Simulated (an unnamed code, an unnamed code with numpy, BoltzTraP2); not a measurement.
# Band extrema and thermoelectric coefficients of LiCuBr2 (invented, alpha-NaFeO2 type), part 2 of 3

Aim: where do the bands of LiCuBr2 (invented, alpha-NaFeO2 type) have their extrema, how heavy are electrons and holes, and what Seebeck coefficient follows?

unnamed code; DFT PBEsol, scalar-relativistic, plane waves, PAW.

So far, gap on the ground-state mesh (eV): step 2 (a first look on a coarse mesh) 1.40; step 3 (relaxing cell and atoms, k-mesh 9×9×9, smearing width 0.02 eV) 1.70. The relaxed cell has a = 3.803, c = 18.279 Å (conventional setting).

### 5. Band mesh and path

Transport needs the bands over the whole zone. They are solved at fixed density on 18×18×18 points, with empty bands.

input.yaml

```yaml
crystal:
  lattice:
    - [1.9012719911, 1.0977000572, 6.0931018622]
    - [-1.9012719911, 1.0977000572, 6.0931018622]
    - [0.0, -2.1953996304, 6.0931019494]
  atoms:
    - { symbol: Li, position: [1.0, 0.0, 0.0] }
    - { symbol: Cu, position: [0.5, 0.5, 0.5] }
    - { symbol: Br, position: [0.2466310166, 0.2466310166, 0.2466310166] }
    - { symbol: Br, position: [0.7533689834, 0.7533689834, 0.7533689834] }
kpoints:
  mp_grid: { grid: [9, 9, 9] }
  band_path:
    path:
      - [[0.0, 0.0, 0.0], [0.5, 0.5, 0.5], [0.81169623, 0.18830377, 0.5]]
      - [[0.5, -0.18830377, 0.18830377], [0.5, 0.0, 0.0], [0.0, 0.0, 0.0], [0.34415188, -0.34415188, 0.0]]
      - [[0.65584812, 0.0, 0.34415188], [0.5, 0.0, 0.5], [0.0, 0.0, 0.0]]
    npoints: 8
hamiltonian:
  xc: pbesol
scf:
  occupations: { method: gaussian, width: 0.01 }
  n_extra_bands: 10
output:
  eigenvalues: true
  boltztrap: { nscf_kmesh: [18, 18, 18] }
checkpoint:
  read: start.run
  write: ck
  compress: false
  write_wavefunctions: false
  write_every: 100000
```

On the command line:

```
> dft run input.yaml --threads 2 --pin off --max-ram 5120MiB --backend cpu --events-out ev --progress --plain --runs-dir out
```

Numbers of over 12 decimals in the logs are rounded to 6 here.

Output:

```text
Warning: checkpoint.read: basis.xc_grid differs: saved 2, current 1 (points along each axis for each point of the dense box; where the key is left out runs that use forces, runs that use the stress, dielectric runs by a finite field, finite-displacement phonons, runs of phonons.displacement_patterns under a GGA or a meta-GGA, phonons by method: dfpt, dielectric runs by the response, runs on support functions, runs on [...]
[...]
Crystal: 4 atoms, lattice volume = 76.299 Å³
Basis set: ecut = 420 eV, 1491 PW (Γ), FFT grids on a1−a3, a2−a3, a3
Bands: 28, of which v1, the nominal top of the filled ones, is band 18 counted from 1 (17 counted from 0)
Symmetry: 12 space group operations
[...]
k-points: 85 of 729
[...]
SCF iter   2: F=-12267.867717 eV  HF=-12267.867717 eV  |F-HF|=6.44e-10  |Δ(HF+E_count)|=   2.34e-7  Δρ=1.12e-6  dr2=5.87e-10  ethr=1.41e-12  ⟨swp⟩=6.9  Hψ=9885  notcnv=0
SCF 1 converged in 2 iterations: F = -12267.867717 eV  dr2 = 5.87e-10
[...]
NSCF: frozen V_eff on 59 k-points
[...]
SCF converged after 2 iterations
Free energy (F): -12267.867717 eV
[...]
Internal energy: -12267.867717 eV  (E = F + TS)
E sigma→0 (E₀):  -12267.867717 eV
Fermi energy:    7.708236 eV
[...]
--- Band table (eV; the first three rows and the last of 85) ---
  k-point 0: bands = [... 14 lower, 5.7134, 5.8400, 6.7490, 6.7490, 8.5567, 10.0425, 12.6662, 12.6662, ... 6 higher]
  k-point 1: bands = [... 14 lower, 5.8059, 5.9045, 6.5723, 6.6876, 9.1322, 10.6303, 12.4330, 12.9943, ... 6 higher]
  k-point 2: bands = [... 14 lower, 5.9195, 5.9845, 6.4865, 6.5895, 10.0689, 11.2126, 12.8015, 13.7944, ... 6 higher]
  k-point 84: bands = [... 14 lower, 5.7962, 5.9560, 6.5739, 6.7727, 10.2967, 11.1493, 12.8939, 13.7006, ... 6 higher]
```

The job ended after 40 s (2 threads of Arm Neoverse N1, shared host; peak memory 0.74 GiB; 79 s of CPU time).

The electronic bands at the labelled points (eV, zero at the Fermi level of the run; v1 is the highest filled band, c1 the lowest empty one):

```csv
point,v4,v3,v2,v1,c1,c2,c3,c4
Γ,-2.00,-1.87,-0.96,-0.96,0.85,2.33,4.96,4.96
halfway,-1.99,-1.87,-0.94,-0.94,1.56,2.57,5.32,5.32
T,-1.99,-1.88,-0.92,-0.92,2.18,2.91,6.15,6.15
halfway,-1.84,-1.68,-1.32,-1.13,2.61,4.39,5.01,5.10
H2,-1.76,-1.75,-1.23,-1.18,2.28,3.99,5.29,5.87
jump to H0,-1.76,-1.75,-1.23,-1.18,2.28,3.99,5.29,5.87
halfway,-1.76,-1.75,-1.26,-1.16,2.72,4.77,4.99,5.23
L,-1.80,-1.75,-1.19,-1.14,1.98,3.73,5.34,5.69
halfway,-1.78,-1.71,-1.22,-1.13,2.45,3.60,5.25,5.96
Γ,-2.00,-1.87,-0.96,-0.96,0.85,2.33,4.96,4.96
halfway,-1.75,-1.74,-1.34,-0.96,2.84,4.03,4.68,6.07
S0,-1.75,-1.74,-1.23,-1.18,2.34,4.50,4.65,5.94
jump to S2,-1.75,-1.74,-1.23,-1.18,2.34,4.50,4.65,5.94
halfway,-1.79,-1.76,-1.15,-0.97,1.72,3.32,4.83,4.93
F,-1.80,-1.75,-0.90,-0.83,1.29,2.46,4.49,5.06
halfway,-1.79,-1.74,-1.10,-1.09,2.16,3.21,5.20,6.41
Γ,-2.00,-1.87,-0.96,-0.96,0.85,2.33,4.96,4.96
```

The path shows an indirect gap of 1.68 eV (valence top at F, conduction bottom at Γ). The least direct gap is 1.81 eV.

### 6. Search between mesh points

An extremum need not lie on a mesh point. Small steps around each candidate give slope and curvature, and a Newton step moves towards the true extremum.

input.yaml, the sections that differ from step 5:

```yaml
kpoints:
  mp_grid: { grid: [9, 9, 9] }
output:
  eigenvalues: true
  eigenstates:
    kpoints:
      - [0.0, 0.222222222, -0.222222222]
      - [0.016295683, 0.205926539, -0.222222222]
      - [0.009408319, 0.231630541, -0.241038855]
      - [0.052223595, 0.274445817, -0.169998627]
      - [0.018175474, 0.21735212, -0.235527591]
      - [0.004870102, 0.204046748, -0.208916854]
      - [0.048450446, 0.247627092, -0.185294564]
      - [-0.02540487, 0.173771776, -0.259149881]
      - [0.043580344, 0.265802566, -0.198599932]
      - [-0.030274972, 0.19194725, -0.27245525]
      - [-0.016295683, 0.238517906, -0.222222222]
      - [-0.009408319, 0.212813904, -0.203405589]
      - [-0.052223595, 0.169998627, -0.274445818]
      - [-0.018175474, 0.227092325, -0.208916854]
      - [-0.004870102, 0.240397696, -0.235527591]
      - [-0.048450446, 0.196817352, -0.259149881]
      - [0.02540487, 0.270672668, -0.185294564]
      - [-0.043580344, 0.178641878, -0.245844512]
      - [0.030274972, 0.252497194, -0.171989195]
# crystal, hamiltonian, scf, checkpoint: as in step 5
```

Output:

```text
[...]
Crystal: 4 atoms, lattice volume = 76.299 Å³
Basis set: ecut = 420 eV, 1491 PW (Γ), FFT grids on a1−a3, a2−a3, a3
Bands: 28, of which v1, the nominal top of the filled ones, is band 18 counted from 1 (17 counted from 0)
Symmetry: 12 space group operations
[...]
k-points: 85 of 729
[...]
SCF iter   2: F=-12267.867717 eV  HF=-12267.867717 eV  |F-HF|=6.44e-10  |Δ(HF+E_count)|=   2.34e-7  Δρ=1.12e-6  dr2=5.87e-10  ethr=1.41e-12  ⟨swp⟩=6.9  Hψ=9885  notcnv=0
SCF 1 converged in 2 iterations: F = -12267.867717 eV  dr2 = 5.87e-10
[...]
SCF converged after 2 iterations
Free energy (F): -12267.867717 eV
[...]
Internal energy: -12267.867717 eV  (E = F + TS)
E sigma→0 (E₀):  -12267.867717 eV
Fermi energy:    7.708236 eV
[...]
--- Band table (eV; the first three rows and the last of 85) ---
  k-point 0: bands = [... 14 lower, 5.7134, 5.8400, 6.7490, 6.7490, 8.5567, 10.0425, 12.6662, 12.6662, ... 6 higher]
  k-point 1: bands = [... 14 lower, 5.8059, 5.9045, 6.5723, 6.6876, 9.1322, 10.6303, 12.4330, 12.9943, ... 6 higher]
  k-point 2: bands = [... 14 lower, 5.9195, 5.9845, 6.4865, 6.5895, 10.0689, 11.2126, 12.8015, 13.7944, ... 6 higher]
  k-point 84: bands = [... 14 lower, 5.7962, 5.9560, 6.5739, 6.7727, 10.2967, 11.1493, 12.8939, 13.7006, ... 6 higher]
```

Elapsed: 7.4 s, on 2 threads; peak memory 0.42 GiB.

### 7. Effective masses

Central differences along 13 directions give the curvature at each extremum. Two step lengths are used, which the caption names.

input.yaml, the sections that differ from step 6:

```yaml
output:
  eigenvalues: true
  eigenstates:
    kpoints:
      - [0.0, 0.0, 0.0]
      - [0.002420775, -0.002420775, 0.0]
      - [0.001397635, 0.001397635, -0.00279527]
      - [0.007757978, 0.007757978, 0.007757978]
      - [0.002700023, -0.000723469, -0.001976554]
      - [0.000723469, -0.002700023, 0.001976554]
      - [0.007197465, 0.003773973, 0.005485719]
      - [-0.003773973, -0.007197465, -0.005485719]
      [... 204 more points cut here ...]
# crystal, kpoints, hamiltonian, scf, checkpoint: as in step 6
```

Output:

```text
[...]
Crystal: 4 atoms, lattice volume = 76.299 Å³
Basis set: ecut = 420 eV, 1491 PW (Γ), FFT grids on a1−a3, a2−a3, a3
Bands: 28, of which v1, the nominal top of the filled ones, is band 18 counted from 1 (17 counted from 0)
Symmetry: 12 space group operations
[...]
k-points: 85 of 729
[...]
SCF iter   2: F=-12267.867717 eV  HF=-12267.867717 eV  |F-HF|=6.44e-10  |Δ(HF+E_count)|=   2.34e-7  Δρ=1.12e-6  dr2=5.87e-10  ethr=1.41e-12  ⟨swp⟩=6.9  Hψ=9885  notcnv=0
SCF 1 converged in 2 iterations: F = -12267.867717 eV  dr2 = 5.87e-10
[...]
SCF converged after 2 iterations
Free energy (F): -12267.867717 eV
[...]
Internal energy: -12267.867717 eV  (E = F + TS)
E sigma→0 (E₀):  -12267.867717 eV
Fermi energy:    7.708236 eV
[...]
--- Band table (eV; the first three rows and the last of 85) ---
  k-point 0: bands = [... 14 lower, 5.7134, 5.8400, 6.7490, 6.7490, 8.5567, 10.0425, 12.6662, 12.6662, ... 6 higher]
  k-point 1: bands = [... 14 lower, 5.8059, 5.9045, 6.5723, 6.6876, 9.1322, 10.6303, 12.4330, 12.9943, ... 6 higher]
  k-point 2: bands = [... 14 lower, 5.9195, 5.9845, 6.4865, 6.5895, 10.0689, 11.2126, 12.8015, 13.7944, ... 6 higher]
  k-point 84: bands = [... 14 lower, 5.7962, 5.9560, 6.5739, 6.7727, 10.2967, 11.1493, 12.8939, 13.7006, ... 6 higher]
```

Run time: 19 s. Hardware: 2 threads; peak memory 0.46 GiB.

This step gave:

```yaml
gap: 1.680 eV
least_direct_gap_at_the_extrema: 1.808 eV
```

Principal masses from central differences at 0.008 and 0.03 1/Å; none where several bands meet, where no mass tensor could be fitted or where the gap at the point is too small for a parabola; further search points (duplicates, points on the flank of a listed extremum, points without a mass tensor) are left out. Band extrema:

```csv
band,point,k1,k2,k3,valleys in the zone,degeneracy,E - E_VBM (eV),direct gap there (eV),m1 (m_e),m2 (m_e),m3 (m_e),DOS mass of one valley (m_e),conductivity mass (m_e),non-parabolicity (1/eV)
conduction,Γ,0,0,0,1,1,1.68,1.808,0.262,0.263,0.263,0.263,0.263,-
conduction,F,0,-0.5,-0.5,3,1,2.125,2.125,0.467,0.475,0.902,0.585,0.561,-
valence,F,0,-0.5,-0.5,3,1,0,2.125,0.548,1.74,4.32,1.6,1.14,-
```

Cartesian directions of the cell. Directional masses, by row:

```csv
band,point,branch from the edge,offset from the edge (eV),m along 100 (m_e),m along 010 (m_e),m along 001 (m_e),m along 110 (m_e),m along 101 (m_e),m along 011 (m_e),m along 111 (m_e)
conduction,Γ,1,0,0.263,0.263,0.262,0.263,0.263,0.263,0.263
conduction,F,1,0,0.585,0.501,0.608,0.623,0.801,0.636,0.857
valence,F,1,0,1.35,1.57,0.787,1.29,0.599,0.759,0.614
valence,F,2,0.0687,1.83,0.755,1.6,3.83,2.16,1.09,4
```

Band alignment, in eV, zero at the valence-band maximum:

```csv
,energy (eV)
conduction Γ,1.68
conduction F,2.12
valence F,0.00
valence F,-0.07
valence Γ-S_0 0.64,-0.06
```

The refined gap is 1.680 eV, 17 meV under the value on the ground-state mesh, which misses an extremum.

### 8. Boltzmann transport at constant relaxation time

The bands are interpolated by star functions and summed on a fine mesh. With rigid bands and one relaxation time τ, the Seebeck coefficient is free of τ and the conductivities scale with it.

This step: DFT PBEsol, scalar-relativistic, plane waves, PAW (unnamed code with numpy post-processing).

Numbers from this step:

* hole density-of-states mass at 300 K: 6.19 m_e, all valleys
* electron density-of-states mass at 300 K: 0.268 m_e, all valleys; rough where light
* gap used: 1.680 eV

Rigid bands, constant relaxation time; rows that the mesh does not resolve are left out; y agrees with x. Transport, by row, the first 40 of 48 rows:

```csv
T (K),"doping (cm^-3, + holes)",mu - E_VBM (eV),S x (uV/K),S z (uV/K),sigma/tau x (1/(Ω m s)),sigma/tau z (1/(Ω m s)),kappa_e/tau x (W/(m K s)),kappa_e/tau z (W/(m K s)),S² sigma/tau x (W/(m K² s)),S² sigma/tau z (W/(m K² s)),"R_H, B along z (cm³/C)",Lorenz number (1e-8 V²/K²),conductivity mass (m_e),minority/majority carriers,mean S with tau ~ 1/DOS (uV/K)
300,-1.00e21,2.32,-33.7,-31.9,5.84e19,5.39e19,4.22e14,3.89e14,6.64e10,5.47e10,-0.0064,2.41,0.495,4.00e-40,-11.2
300,-3.00e20,2.15,-42.1,-39.7,2.27e19,2.20e19,1.80e14,1.74e14,4.02e10,3.48e10,-0.0211,2.64,0.376,9.70e-37,50
300,-1.00e20,1.952,-39,-38.7,9.08e18,9.01e18,6.50e13,6.44e13,1.38e10,1.35e10,-0.0623,2.38,0.311,6.20e-33,-19.8
300,-3.00e19,1.803,-80.8,-80.7,2.95e18,2.94e18,1.96e13,1.95e13,1.92e10,1.91e10,-0.208,2.21,0.287,6.50e-30,-51.9
300,-1.00e19,1.732,-144.3,-144.1,1.01e18,1.01e18,6.17e12,6.16e12,2.11e10,2.11e10,-0.624,2.03,0.278,3.10e-28,-105.2
300,-3.00e18,1.684,-234.1,-233.9,3.08e17,3.08e17,1.76e12,1.76e12,1.69e10,1.69e10,-2.08,1.91,0.275,6.70e-27,-188.9
300,-1.00e18,1.65,-324.3,-324.2,1.03e17,1.03e17,5.77e11,5.77e11,1.08e10,1.08e10,-6.25,1.87,0.274,7.30e-26,-276.8
300,-1.00e17,1.588,-520.7,-520.5,1.03e16,1.03e16,5.72e10,5.71e10,2.80e9,2.80e9,-62.5,1.85,0.273,8.00e-24,-471.9
300,1.00e17,0.2135,965.9,945.2,1.52e15,2.30e15,9.48e9,1.23e10,1.42e9,2.05e9,55.6,1.95,1.58,8.10e-24,862.6
300,1.00e18,0.154,767.5,746.8,1.52e16,2.30e16,9.48e10,1.23e11,8.96e9,1.28e10,5.56,1.95,1.58,8.10e-26,664.3
300,3.00e18,0.1255,672.9,652.2,4.56e16,6.90e16,2.84e11,3.69e11,2.06e10,2.93e10,1.85,1.95,1.58,9.00e-27,569.7
300,1.00e19,0.0943,569.4,548.7,1.52e17,2.30e17,9.48e11,1.23e12,4.93e10,6.91e10,0.556,1.95,1.58,8.10e-28,466.4
300,3.00e19,0.0656,475.4,454.7,4.55e17,6.87e17,2.84e12,3.68e12,1.03e11,1.42e11,0.185,1.95,1.59,8.90e-29,372.9
300,1.00e20,0.0334,373.8,353.1,1.51e18,2.27e18,9.39e12,1.21e13,2.11e11,2.83e11,0.0555,1.95,1.6,7.60e-30,273
300,3.00e20,0.002,284.8,264,4.49e18,6.63e18,2.77e13,3.54e13,3.64e11,4.62e11,0.0184,1.94,1.62,7.60e-31,188.2
300,1.00e21,-0.038,195.9,174.6,1.46e19,2.05e19,8.79e13,1.10e14,5.60e11,6.26e11,0.00544,1.92,1.7,4.80e-32,110.5
600,-1.00e21,2.31,-64.7,-61.1,5.76e19,5.30e19,8.23e14,7.52e14,2.41e11,1.97e11,-0.00642,2.38,0.503,6.40e-20,-5.5
600,-3.00e20,2.122,-79,-75,2.20e19,2.13e19,3.71e14,3.51e14,1.38e11,1.20e11,-0.0214,2.79,0.388,8.10e-18,33.5
600,-1.00e20,1.938,-83.6,-82.2,8.86e18,8.76e18,1.33e14,1.30e14,6.19e10,5.92e10,-0.0627,2.49,0.319,8.50e-16,-34.7
600,-3.00e19,1.785,-144.5,-143.8,2.87e18,2.86e18,3.64e13,3.59e13,5.99e10,5.91e10,-0.209,2.11,0.295,5.50e-14,-99.4
600,-1.00e19,1.696,-224.3,-223.7,9.80e17,9.77e17,1.16e13,1.15e13,4.93e10,4.89e10,-0.625,1.96,0.288,9.20e-13,-175.2
600,-3.00e18,1.622,-322.3,-321.8,2.96e17,2.96e17,3.40e12,3.37e12,3.08e10,3.07e10,-2.08,1.91,0.285,1.30e-11,-271
600,-1.00e18,1.562,-415.3,-414.8,9.91e16,9.90e16,1.13e12,1.11e12,1.71e10,1.70e10,-6.25,1.89,0.284,1.20e-10,-363.2
600,-1.00e17,1.441,-612.9,-612.4,9.92e15,9.91e15,1.12e11,1.11e11,3.73e9,3.72e9,-62.5,1.88,0.284,1.30e-8,-560.5
600,1.00e17,0.5012,1058,1036,1.27e15,1.60e15,9.56e9,1.11e10,1.42e9,1.72e9,54.5,1.21,2.04,1.30e-8,980.9
600,1.00e18,0.3821,859.5,838,1.27e16,1.60e16,9.56e10,1.11e11,9.38e9,1.13e10,5.45,1.21,2.04,1.30e-10,782.5
600,3.00e18,0.3253,764.8,743.3,3.81e16,4.81e16,2.87e11,3.32e11,2.23e10,2.66e10,1.82,1.21,2.04,1.40e-11,687.9
600,1.00e19,0.263,661.1,639.6,1.27e17,1.60e17,9.55e11,1.11e12,5.55e10,6.55e10,0.545,1.21,2.04,1.30e-12,584.2
600,3.00e19,0.2061,566.5,545,3.81e17,4.80e17,2.86e12,3.32e12,1.22e11,1.43e11,0.182,1.21,2.04,1.40e-13,489.8
600,1.00e20,0.1433,463.1,441.6,1.27e18,1.59e18,9.51e12,1.10e13,2.72e11,3.11e11,0.0544,1.21,2.05,1.30e-14,387
600,3.00e20,0.085,369.2,347.9,3.78e18,4.72e18,2.82e13,3.26e13,5.15e11,5.71e11,0.0181,1.21,2.07,1.40e-15,294.9
600,1.00e21,0.0177,267.7,247.1,1.24e19,1.51e19,9.10e13,1.04e14,8.85e11,9.22e11,0.0054,1.2,2.12,1.10e-16,199.1
900,-1.00e21,2.292,-92,-86.5,5.63e19,5.15e19,1.20e15,1.08e15,4.76e11,3.86e11,-0.00645,2.36,0.515,5.10e-13,6
900,-3.00e20,2.085,-116.1,-110.4,2.12e19,2.02e19,5.39e14,5.02e14,2.85e11,2.47e11,-0.0217,2.81,0.405,2.50e-11,11.3
900,-1.00e20,1.907,-136.5,-132.9,8.37e18,8.22e18,2.07e14,1.96e14,1.56e11,1.45e11,-0.0639,2.72,0.339,7.40e-10,-54.2
900,-3.00e19,1.748,-202.7,-200.4,2.72e18,2.70e18,5.89e13,5.65e13,1.12e11,1.08e11,-0.211,2.38,0.312,1.90e-8,-135.5
900,-1.00e19,1.639,-285.8,-283.9,9.30e17,9.23e17,1.90e13,1.83e13,7.59e10,7.44e10,-0.632,2.25,0.304,2.30e-7,-220.4
900,-3.00e18,1.537,-385.4,-383.6,2.81e17,2.80e17,5.61e12,5.41e12,4.18e10,4.11e10,-2.1,2.19,0.301,2.90e-6,-320.1
900,-1.00e18,1.45,-478.9,-477.1,9.40e16,9.34e16,1.86e12,1.80e12,2.16e10,2.13e10,-6.31,2.18,0.3,2.70e-5,-413.6
900,-1.00e17,1.27,-675.9,-674,9.44e15,9.38e15,1.99e11,1.94e11,4.31e9,4.26e9,-62.9,2.33,0.3,0.0027,-611.3
```

Mean of the diagonal. Table of Seebeck coefficient by p-type doping:

```csv
p-type doping (cm^-3),300 K (μV/K),600 K (μV/K),900 K (μV/K)
1.0e17,959,1051,1030
1.0e18,761,852,884
3.0e18,666,758,790
1.0e19,562,654,686
3.0e19,468,559,591
1.0e20,367,456,488
3.0e20,278,362,393
1.0e21,189,261,289
```

The density of states has structure finer than the step of the table below, so its rows give means over 0.1 eV, whole bins alone (the curve runs from -1.5 to 3.16 eV). Peaks (eV: height): -1.14: 15.6, -0.96: 43.0, -0.92: 39.3, -0.30: 12.3.

Table of density of states by energy, zero at the valence-band maximum; means over each step:

```csv
energy (eV),density of states (states/eV/cell)
-1.4,0
-1.3,0.920
-1.2,7.43
-1.1,11.9
-1.0,13.9
-0.9,24.5
-0.8,1.41
-0.7,0
-0.6,0.365
-0.5,5.42
-0.4,9.18
-0.3,10.9
-0.2,8.31
-0.1,5.24
0.0,0.566
0.1,0
0.2,0
0.3,0
0.4,0
0.5,0
0.6,0
0.7,0
0.8,0
0.9,0
1.0,0
1.1,0
1.2,0
1.3,0
1.4,0
1.5,0
1.6,0
1.7,0.00935
1.8,0.0263
1.9,0.0393
2.0,0.0501
2.1,0.0832
2.2,0.268
2.3,0.408
2.4,0.537
2.5,0.666
2.6,0.818
2.7,1.01
2.8,1.31
2.9,1.68
3.0,1.89
3.1,1.90
```

Settings: bands on 18×18×18 points, 3239 star functions (5 a point), sums on 120×120×120; no shift of the gap.

The thermal density-of-states mass of electrons, 0.27 mₑ, agrees with 0.26 mₑ from the curvature and the valley count.

(Part 2 of 3 ends here.)

[Launcher and loader lines and one remark on files are left out of these logs.]

[Logs are printed without paths, hosts, clocks, repeated set-up lines and the standing remarks that a program may print on its own settings, such as how far it seeks lower states.]

[Hosts, paths, dates, database ids (printed as entryN), source tags and the programs' standing remarks are cut or masked in the printed files.]
